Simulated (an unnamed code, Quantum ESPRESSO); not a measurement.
# The work function of Ru(0001), 6 layers, level by level, part 3 of 6

How much energy does it take to lift an electron out of Ru(0001), 6 layers, and how far do the settings matter?

Quantum ESPRESSO 7.5; plane-wave DFT, PBE, GBRV ultrasoft pseudopotentials; cross-check by the unnamed code with PAW datasets.

So far. Step 5 (Macroscopic average): Where the running mean is not flat inside, average.x's window, rounded to the grid, doesn't match the spacings there. Step 6 (Density by pp.x): The density integrates to 96.000 electrons, as the 96 of the input ask.

### 7. Projected density of states

Projections on atomic orbitals tell which layers and orbitals hold the states near the zero of energy.

File pdos.in:

```
&projwfc
  prefix = 'scf'
  outdir = './out'
  filpdos = 'pdos'
  Emin = 0.966
  Emax = 12.966
  DeltaE = 0.1
  ngauss = 0
  degauss = 0.01
/
```

Command:

```console
OMP_NUM_THREADS=1 mpirun -n 4 projwfc.x -in pdos.in > pdos.out
```

What it wrote:

```text
[banner, memory and clock lines left out]
Program PROJWFC v.7.5 starts

          URL

     ./out/scf.save/

     IMPORTANT: XC functional enforced from input :
     Exchange-correlation= PBE
                           (   1   4   3   4   0   0   0)
     Any further DFT definition will be discarded
     Please, verify this is what you really want

     negative rho (up, down):  4.714E-01 0.000E+00

     Gaussian broadening (read from input): ngauss,degauss=   0    0.010000

     Calling projwave ....
     one sub-group per band group will be used

     linear algebra parallelized on   4 procs

  Problem Sizes
  natomwfc =           78
  nx       =           39
  nbnd     =           58
  nkstot   =           19
  npwx     =         1265
  nkb      =          108

     Atomic states used for projection
     (read from pseudopotential files):

     state #   1: atom   1 (Ru ), wfc  1 (l=0 m= 1)
     state #   2: atom   1 (Ru ), wfc  2 (l=1 m= 1)
     state #   3: atom   1 (Ru ), wfc  2 (l=1 m= 2)
     state #   4: atom   1 (Ru ), wfc  2 (l=1 m= 3)
     state #   5: atom   1 (Ru ), wfc  3 (l=2 m= 1)
     state #   6: atom   1 (Ru ), wfc  3 (l=2 m= 2)
     state #   7: atom   1 (Ru ), wfc  3 (l=2 m= 3)
     state #   8: atom   1 (Ru ), wfc  3 (l=2 m= 4)
     state #   9: atom   1 (Ru ), wfc  3 (l=2 m= 5)
     state #  10: atom   1 (Ru ), wfc  4 (l=0 m= 1)
     state #  11: atom   1 (Ru ), wfc  5 (l=1 m= 1)
     state #  12: atom   1 (Ru ), wfc  5 (l=1 m= 2)
     state #  13: atom   1 (Ru ), wfc  5 (l=1 m= 3)
     state #  14: atom   2 (Ru ), wfc  1 (l=0 m= 1)
     state #  15: atom   2 (Ru ), wfc  2 (l=1 m= 1)
     state #  16: atom   2 (Ru ), wfc  2 (l=1 m= 2)
     state #  17: atom   2 (Ru ), wfc  2 (l=1 m= 3)
     state #  18: atom   2 (Ru ), wfc  3 (l=2 m= 1)
     state #  19: atom   2 (Ru ), wfc  3 (l=2 m= 2)
     state #  20: atom   2 (Ru ), wfc  3 (l=2 m= 3)
     state #  21: atom   2 (Ru ), wfc  3 (l=2 m= 4)
     state #  22: atom   2 (Ru ), wfc  3 (l=2 m= 5)
     state #  23: atom   2 (Ru ), wfc  4 (l=0 m= 1)
     state #  24: atom   2 (Ru ), wfc  5 (l=1 m= 1)
     state #  25: atom   2 (Ru ), wfc  5 (l=1 m= 2)
     state #  26: atom   2 (Ru ), wfc  5 (l=1 m= 3)
     state #  27: atom   3 (Ru ), wfc  1 (l=0 m= 1)
     state #  28: atom   3 (Ru ), wfc  2 (l=1 m= 1)
     state #  29: atom   3 (Ru ), wfc  2 (l=1 m= 2)
     state #  30: atom   3 (Ru ), wfc  2 (l=1 m= 3)
     state #  31: atom   3 (Ru ), wfc  3 (l=2 m= 1)
     state #  32: atom   3 (Ru ), wfc  3 (l=2 m= 2)
     state #  33: atom   3 (Ru ), wfc  3 (l=2 m= 3)
     state #  34: atom   3 (Ru ), wfc  3 (l=2 m= 4)
     state #  35: atom   3 (Ru ), wfc  3 (l=2 m= 5)
     state #  36: atom   3 (Ru ), wfc  4 (l=0 m= 1)
     state #  37: atom   3 (Ru ), wfc  5 (l=1 m= 1)
     state #  38: atom   3 (Ru ), wfc  5 (l=1 m= 2)
     state #  39: atom   3 (Ru ), wfc  5 (l=1 m= 3)
     state #  40: atom   4 (Ru ), wfc  1 (l=0 m= 1)
     state #  41: atom   4 (Ru ), wfc  2 (l=1 m= 1)
     state #  42: atom   4 (Ru ), wfc  2 (l=1 m= 2)
     state #  43: atom   4 (Ru ), wfc  2 (l=1 m= 3)
     state #  44: atom   4 (Ru ), wfc  3 (l=2 m= 1)
     state #  45: atom   4 (Ru ), wfc  3 (l=2 m= 2)
     state #  46: atom   4 (Ru ), wfc  3 (l=2 m= 3)
     state #  47: atom   4 (Ru ), wfc  3 (l=2 m= 4)
     state #  48: atom   4 (Ru ), wfc  3 (l=2 m= 5)
     state #  49: atom   4 (Ru ), wfc  4 (l=0 m= 1)
     state #  50: atom   4 (Ru ), wfc  5 (l=1 m= 1)
     state #  51: atom   4 (Ru ), wfc  5 (l=1 m= 2)
     state #  52: atom   4 (Ru ), wfc  5 (l=1 m= 3)
     state #  53: atom   5 (Ru ), wfc  1 (l=0 m= 1)
     state #  54: atom   5 (Ru ), wfc  2 (l=1 m= 1)
     state #  55: atom   5 (Ru ), wfc  2 (l=1 m= 2)
     state #  56: atom   5 (Ru ), wfc  2 (l=1 m= 3)
     state #  57: atom   5 (Ru ), wfc  3 (l=2 m= 1)
     state #  58: atom   5 (Ru ), wfc  3 (l=2 m= 2)
     state #  59: atom   5 (Ru ), wfc  3 (l=2 m= 3)
     state #  60: atom   5 (Ru ), wfc  3 (l=2 m= 4)
     state #  61: atom   5 (Ru ), wfc  3 (l=2 m= 5)
     state #  62: atom   5 (Ru ), wfc  4 (l=0 m= 1)
     state #  63: atom   5 (Ru ), wfc  5 (l=1 m= 1)
     state #  64: atom   5 (Ru ), wfc  5 (l=1 m= 2)
     state #  65: atom   5 (Ru ), wfc  5 (l=1 m= 3)
     state #  66: atom   6 (Ru ), wfc  1 (l=0 m= 1)
     state #  67: atom   6 (Ru ), wfc  2 (l=1 m= 1)
     state #  68: atom   6 (Ru ), wfc  2 (l=1 m= 2)
     state #  69: atom   6 (Ru ), wfc  2 (l=1 m= 3)
     state #  70: atom   6 (Ru ), wfc  3 (l=2 m= 1)
     state #  71: atom   6 (Ru ), wfc  3 (l=2 m= 2)
     state #  72: atom   6 (Ru ), wfc  3 (l=2 m= 3)
     state #  73: atom   6 (Ru ), wfc  3 (l=2 m= 4)
     state #  74: atom   6 (Ru ), wfc  3 (l=2 m= 5)
     state #  75: atom   6 (Ru ), wfc  4 (l=0 m= 1)
     state #  76: atom   6 (Ru ), wfc  5 (l=1 m= 1)
     state #  77: atom   6 (Ru ), wfc  5 (l=1 m= 2)
     state #  78: atom   6 (Ru ), wfc  5 (l=1 m= 3)

[... projections of each state ...]
Lowdin Charges:

     Atom #   1: total charge =  15.9682, s =  2.3591,
     Atom #   1: total charge =  15.9682, p =  6.9061, pz=  2.2388, px=  2.3337, py=  2.3337,
     Atom #   1: total charge =  15.9682, d =  6.7030, dz2=  1.2947, dxz=  1.3740, dyz=  1.3740, dx2-y2=  1.3301, dxy=  1.3301,
     Atom #   2: total charge =  15.9823, s =  2.3053,
     Atom #   2: total charge =  15.9823, p =  7.0598, pz=  2.3603, px=  2.3498, py=  2.3498,
     Atom #   2: total charge =  15.9823, d =  6.6172, dz2=  1.3362, dxz=  1.3039, dyz=  1.3039, dx2-y2=  1.3366, dxy=  1.3366,
     Atom #   3: total charge =  15.9850, s =  2.3020,
     Atom #   3: total charge =  15.9850, p =  7.0382, pz=  2.3507, px=  2.3437, py=  2.3437,
     Atom #   3: total charge =  15.9850, d =  6.6448, dz2=  1.2987, dxz=  1.3475, dyz=  1.3475, dx2-y2=  1.3256, dxy=  1.3256,
     Atom #   4: total charge =  15.9850, s =  2.3020,
     Atom #   4: total charge =  15.9850, p =  7.0382, pz=  2.3507, px=  2.3437, py=  2.3437,
     Atom #   4: total charge =  15.9850, d =  6.6448, dz2=  1.2987, dxz=  1.3475, dyz=  1.3475, dx2-y2=  1.3256, dxy=  1.3256,
     Atom #   5: total charge =  15.9823, s =  2.3053,
     Atom #   5: total charge =  15.9823, p =  7.0598, pz=  2.3603, px=  2.3498, py=  2.3498,
     Atom #   5: total charge =  15.9823, d =  6.6172, dz2=  1.3362, dxz=  1.3039, dyz=  1.3039, dx2-y2=  1.3366, dxy=  1.3366,
     Atom #   6: total charge =  15.9682, s =  2.3591,
     Atom #   6: total charge =  15.9682, p =  6.9061, pz=  2.2388, px=  2.3337, py=  2.3337,
     Atom #   6: total charge =  15.9682, d =  6.7030, dz2=  1.2947, dxz=  1.3740, dyz=  1.3740, dx2-y2=  1.3301, dxy=  1.3301,
     Spilling Parameter:   0.0013
```

Numbers from this step:

| Item | Value |
| --- | --- |
| spilling of the projection | 0.0013 |

Projected DOS an atom over height of the atomic layer and energy from the Fermi level. Columns are the atomic layers from the bottom up.

Ten even steps from '_' (0.01 states/eV) to '@' (2.47 states/eV), each cell a mean:
```
**++++++++**
++==----==++
++==----==++
++::----::++
**--====--**
==::----::==
##++****++##
@@********@@
##**++++**##
++**####**++
------------
==++++++++==
====++++====
==++++++++==
==++----++==
==##****##==
::**++++**::
__::----::__
____________
____________
____________
____________
```
Columns: height of the atomic layer (Å) from 8.05 to 18.6; rows upwards: energy from the Fermi level (eV) from -8.00 to 1.10.

The atomic orbitals miss 0.1 % of the occupied states; for empty states the projections can miss much more.

### 8. Self-consistent run: open boundaries by the effective screening medium

The effective screening medium with bc1 puts vacuum on both sides and removes the images along the normal. The slab must sit about z = 0, symmetry is kept, and the .esm1 file holds the planar potential.

File esm.in:

```
&control
  prefix = 'esm'
  outdir = './out'
  pseudo_dir = './pseudo'
  calculation = 'scf'
  tprnfor = .true.
/
&system
  ibrav = 0
  nat = 6
  ntyp = 1
  ecutwfc = 40
  ecutrho = 200
  occupations = 'smearing'
  smearing = 'mv'
  degauss = 0.02
  assume_isolated = 'esm'
  esm_bc = 'bc1'
/
&electrons
  conv_thr = 1e-07
  mixing_beta = 0.4
  electron_maxstep = 120
  mixing_mode = 'local-TF'
/
ATOMIC_SPECIES
  Ru  101.0700  ru_pbe_v1.2.uspp.F.UPF
CELL_PARAMETERS angstrom
  2.70000000000000 0.00000000000000 0.00000000000000
  1.35000000000000 2.33826859021798 0.00000000000000
  0.00000000000000 0.00000000000000 26.69200000000000
ATOMIC_POSITIONS crystal
  Ru  0.666666666700 0.666666666700 -0.198458497000
  Ru  0.000000000000 0.000000000000 -0.120864887000
  Ru  0.666666666700 0.666666666700 -0.040056945900
  Ru  0.000000000000 0.000000000000 0.040056945900
  Ru  0.666666666700 0.666666666700 0.120864887000
  Ru  0.000000000000 0.000000000000 0.198458497000
K_POINTS automatic
  12 12 1 0 0 0
```

Command:

```console
OMP_NUM_THREADS=1 mpirun -n 4 pw.x -nk 4 -in esm.in > esm.out
```

What it wrote:

```text
[banner, memory and clock lines left out]
Program PWSCF v.7.5 starts
[citation notice left out]

[...]
Message from routine setup:
[...]
bravais-lattice index     =            0
     lattice parameter (alat)  =       5.1023  a.u.
     unit-cell volume          =    1137.1975 (a.u.)^3
     number of atoms/cell      =            6
     number of atomic types    =            1
     number of electrons       =        96.00
     number of Kohn-Sham states=           58
     kinetic-energy cutoff     =      40.0000  Ry
     charge density cutoff     =     200.0000  Ry
     scf convergence threshold =      1.0E-07
     mixing beta               =       0.4000
     number of iterations used =            8  local-TF  mixing
     Exchange-correlation= SLA  PW   PBE  PBE
                           (   1   4   3   4   0   0   0)

     Effective Screening Medium Method
     Boundary Conditions: Vacuum-Slab-Vacuum
     total charge in unit cell        =   0.0000
     grid points for fit at edges     =        4

[...]
PseudoPot. # 1 for Ru read from file:
     ./pseudo/ru_pbe_v1.2.uspp.F.UPF
     Pseudo is Ultrasoft + core correction, Zval = 16.0
     Generated by new atomic code, or converted to UPF format
     Using radial grid of  967 points,  6 beta functions with:
                l(1) =   0
                l(2) =   0
                l(3) =   1
                l(4) =   1
                l(5) =   2
                l(6) =   2
     Q(r) pseudized with  8 coefficients,  rinner =    1.300   1.300   1.300
                                                       1.300   1.300

     atomic species   valence    mass     pseudopotential
     Ru               16.00   101.07000     Ru( 1.00)

     12 Sym. Ops., with inversion, found ( 6 have fractional translation)

[...]
number of k points=    19  Marzari-Vanderbilt smearing, width (Ry)=  0.0200
[...]
Dense  grid:    54491 G-vectors     FFT dimensions: (  24,  24, 240)

     Smooth grid:    38849 G-vectors     FFT dimensions: (  24,  24, 216)

     Initial potential from superposition of free atoms

     starting charge      89.9999, renormalised to      96.0000

     negative rho (up, down):  4.850E-01 0.000E+00
     Starting wfcs are   78 randomized atomic wfcs

     Self-consistent Calculation

     iteration #  1     ecut=    40.00 Ry     beta= 0.40
     Davidson diagonalization with overlap
     ethr =  1.00E-02,  avg # of iterations =  2.2

     negative rho (up, down):  4.760E-01 0.000E+00

     total energy              =   -1166.15611584 Ry
     estimated scf accuracy    <       6.77460544 Ry

     iteration #  2     ecut=    40.00 Ry     beta= 0.40
[...]
negative rho (up, down):  5.014E-01 0.000E+00

[...]
total energy              =   -1164.09464393 Ry
     estimated scf accuracy    <       3.75982852 Ry

     iteration #  3     ecut=    40.00 Ry     beta= 0.40
[...]
negative rho (up, down):  5.147E-01 0.000E+00

[...]
total energy              =   -1165.11634399 Ry
     estimated scf accuracy    <       0.32348814 Ry

     iteration #  4     ecut=    40.00 Ry     beta= 0.40
[...]
negative rho (up, down):  5.182E-01 0.000E+00

[...]
total energy              =   -1165.36220550 Ry
     estimated scf accuracy    <       0.11328616 Ry

     iteration #  5     ecut=    40.00 Ry     beta= 0.40
[...]
negative rho (up, down):  5.156E-01 0.000E+00

[...]
total energy              =   -1165.36348175 Ry
     estimated scf accuracy    <       0.07013176 Ry

     iteration #  6     ecut=    40.00 Ry     beta= 0.40
[...]
negative rho (up, down):  5.225E-01 0.000E+00

[...]
total energy              =   -1165.40748788 Ry
     estimated scf accuracy    <       0.09513364 Ry

[...]
iteration # 21     ecut=    40.00 Ry     beta= 0.40
[...]
negative rho (up, down):  4.715E-01 0.000E+00

[...]
total energy              =   -1165.40154539 Ry
     estimated scf accuracy    <       0.00000010 Ry

     iteration # 22     ecut=    40.00 Ry     beta= 0.40
[...]
c_bands:  2 eigenvalues not converged
     c_bands:  3 eigenvalues not converged
     c_bands:  1 eigenvalues not converged
[...]
negative rho (up, down):  4.715E-01 0.000E+00

[...]
total energy              =   -1165.40158246 Ry
     estimated scf accuracy    <       0.00000175 Ry

     iteration # 23     ecut=    40.00 Ry     beta= 0.40
[...]
negative rho (up, down):  4.714E-01 0.000E+00

[...]
total energy              =   -1165.40157260 Ry
     estimated scf accuracy    <       0.00000047 Ry

     iteration # 24     ecut=    40.00 Ry     beta= 0.40
[...]
negative rho (up, down):  4.714E-01 0.000E+00

[...]
End of self-consistent calculation

          k = 0.0000 0.0000 0.0000 (  4829 PWs)   bands (ev):

   -78.3316 -78.3269 -78.1456 -78.0463 -77.8260 -77.8259 -48.7094 -48.5885
   -48.2296 -47.8785 -47.8785 -47.8755 -47.8755 -47.8408 -47.7021 -47.7021
   -47.6475 -47.6190 -47.6190 -47.5751 -47.3830 -47.3830 -47.3830 -47.3830
   -12.8414 -12.1732 -11.3212 -11.2348 -10.9269 -10.7757  -7.9558  -7.9558
    -7.8437  -7.8437  -7.7986  -7.7986  -7.7757  -7.7715  -7.4717  -7.4717
    -7.4681  -7.1519  -7.1519  -7.0906  -7.0568  -7.0568  -6.1155  -6.1155
    -5.8713  -5.5261  -5.5261  -4.7923  -4.7923  -4.4599  -4.1514  -4.1514
    -3.8856  -3.8354

          k = 0.0000 0.0962 0.0000 (  4815 PWs)   bands (ev):

   -78.3231 -78.3187 -78.1376 -78.0410 -77.8194 -77.8193 -48.6887 -48.5757
   -48.2354 -47.9608 -47.9208 -47.8926 -47.8890 -47.8333 -47.7259 -47.7156
   -47.6934 -47.6280 -47.6214 -47.5865 -47.4302 -47.4285 -47.3944 -47.3944
   -12.5901 -11.9332 -11.0861 -11.0338 -10.7069 -10.5300  -8.2359  -8.1551
    -8.1219  -8.0190  -7.7820  -7.7581  -7.6786  -7.6142  -7.6033  -7.5120
    -7.3204  -7.2412  -7.1046  -6.9990  -6.9828  -6.8881  -6.3217  -6.1845
    -6.1041  -5.6330  -5.5837  -5.2516  -5.0776  -4.8435  -4.5679  -4.1643
    -3.8467  -3.7752

[...]
the Fermi energy is    -5.0223 ev

!    total energy              =   -1165.40156865 Ry
     estimated scf accuracy    <       0.00000004 Ry
     smearing contrib. (-TS)   =      -0.00039588 Ry
     internal energy E=F+TS    =   -1165.40117277 Ry

     The total energy is F=E-TS. E is the sum of the following terms:
     one-electron contribution =   40746.71700108 Ry
     hartree contribution      =  -20403.31779910 Ry
     xc contribution           =    -155.52887100 Ry
     ewald contribution        =  -21353.27150376 Ry

     convergence has been achieved in  24 iterations

     negative rho (up, down):  4.714E-01 0.000E+00

     Forces acting on atoms (cartesian axes, Ry/au):

     atom    1 type  1   force =     0.00000000    0.00000000   -0.00074535
     atom    2 type  1   force =     0.00000000    0.00000000    0.00087664
     atom    3 type  1   force =     0.00000000    0.00000000   -0.01625224
     atom    4 type  1   force =     0.00000000    0.00000000    0.01625224
     atom    5 type  1   force =     0.00000000    0.00000000   -0.00087664
     atom    6 type  1   force =     0.00000000    0.00000000    0.00074535

     Total force =     0.023042     Total SCF correction =     0.001535

[...]
```

Read from the output:

```
Fermi energy                                                   : -5.022 eV
vacuum line at the lower end of the cell, over the Fermi level : 5.022 eV
vacuum line at the upper end of the cell, over the Fermi level : 5.022 eV
```

The potential energy, planar mean oscillates, so the rows of the table below give means over windows of 2.12 Å about each position, cut where the curve ends. Its maxima inside the range that stand out by 2 % of the span (Å: eV): -4.2: -2.68, -2.1: -1.90, 0.0: -2.01, 2.1: -1.90, 4.2: -2.68. Its minima: -5.3: -48.5, -3.2: -49.3, -1.1: -48.8, 1.1: -48.8, 3.2: -49.3, 5.3: -48.5.

Electrostatic potential energy of an electron; zero at the Fermi level. The potential energy, planar mean by z; means over each step:

```csv
z (Å),"potential energy, planar mean (eV)"
-12.29,5.02
-10.17,5.02
-8.05,4.85
-5.93,-16.7
-3.81,-21.1
-1.69,-20.0
0.43,-20.2
2.55,-20.1
4.67,-20.9
6.79,0.617
8.91,5.00
11.03,5.02
13.15,5.02
```

The vacuum levels are read from the outermost 0.7 Å of the cell on either side.

The run needed 24 iterations to bring the estimated error under 1e-07 Ry; the largest force on any atom, held or free, is 0.42 eV/Å.

The upper level is 5.022 eV against 5.023 eV from the periodic run.

(Part 3 of 6 ends here.)

[Logs are printed without paths, hosts, clocks, repeated set-up lines and the standing remarks that a program may print on its own settings, such as how far it seeks lower states.]

[Hosts, paths, dates, database ids (printed as entryN), source tags and the programs' standing remarks are cut or masked in the printed files.]

[Maps of the electrostatic potential energy from the unnamed code leave out the sawtooth potential of an applied field or a dipole correction, so their vacuum need not be flat; planar profiles and work functions include it.]
